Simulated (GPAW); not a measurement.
Records of electronic-structure calculations.

## Ballistic transport through BN in line between two Nb chains, from relaxation to T(E)

The cell holds 18 atoms: 16 Nb, 1 B and 1 N. Its edges and angles: a = 9.000 Å, b = 9.000 Å, c = 40.146 Å, α = 90.0°, β = 90.0°, γ = 90.0°. Regions: left lead, 8 atoms (8 Nb); channel, 2 atoms (1 B and 1 N); right lead, 8 atoms (8 Nb). Vacuum lies along a and b. The structure is stacked along c, and the current runs across the ab planes.

| Item | Value |
| --- | --- |
| method | GPAW LCAO, PAW setups; Landauer transmission from Green's functions with principal layers (ASE), zero bias (and 2 further levels or steps) |
| program | GPAW 26.7.0 |
| settings of one run | DZP basis, PBE, grid spacing 0.18 Å, smearing width 0.1 eV, energies (-2, 2, 0.025) eV, broadening 0.0001 eV, 1×1×2 SCF mesh, 10 k-points along the leads, period 11.75 Å, temperature 300 K, bias (0.1, 0.2, 0.5, 1, 1.5, 2) V |
| cost | 7 runs, 84 min in all on 1 thread of Arm Neoverse V1, shared host (the runs of this entry) |
| notes | The leads kept an estimated spacing and the cell its length, so the junction may be under some tension or compression. The geometry comes from the orbital basis, which tends to overbind, and kept the symmetry of the start, so a structure of lower symmetry may lie lower. The run had no spin polarisation, so a magnetic state, which chains and small molecules with open shells often have, wasn’t tested. The currents use the zero-bias T(E) throughout, which holds only while the bias is small against the distance to the nearest feature. |
| conductance | 0.315 G₀ |
| transmission at the Fermi level, mean of the spins | 0.315 |
| thermopower | 2.80 μV/K |

In the dzp basis the junction conducts 0.315 G₀ at 300 K, with T = 0.315 a spin at the Fermi level; the sz basis reaches that conductance within 10 %. Relaxation moved atoms by up to 0.25 Å and took the conductance from 1.55 to 0.315 G₀, as a ratio a larger change than the step from dzp to the minimal basis.

[Hosts, paths, dates, database ids (printed as entryN), source tags and the programs' standing remarks are cut or masked in the printed files.]
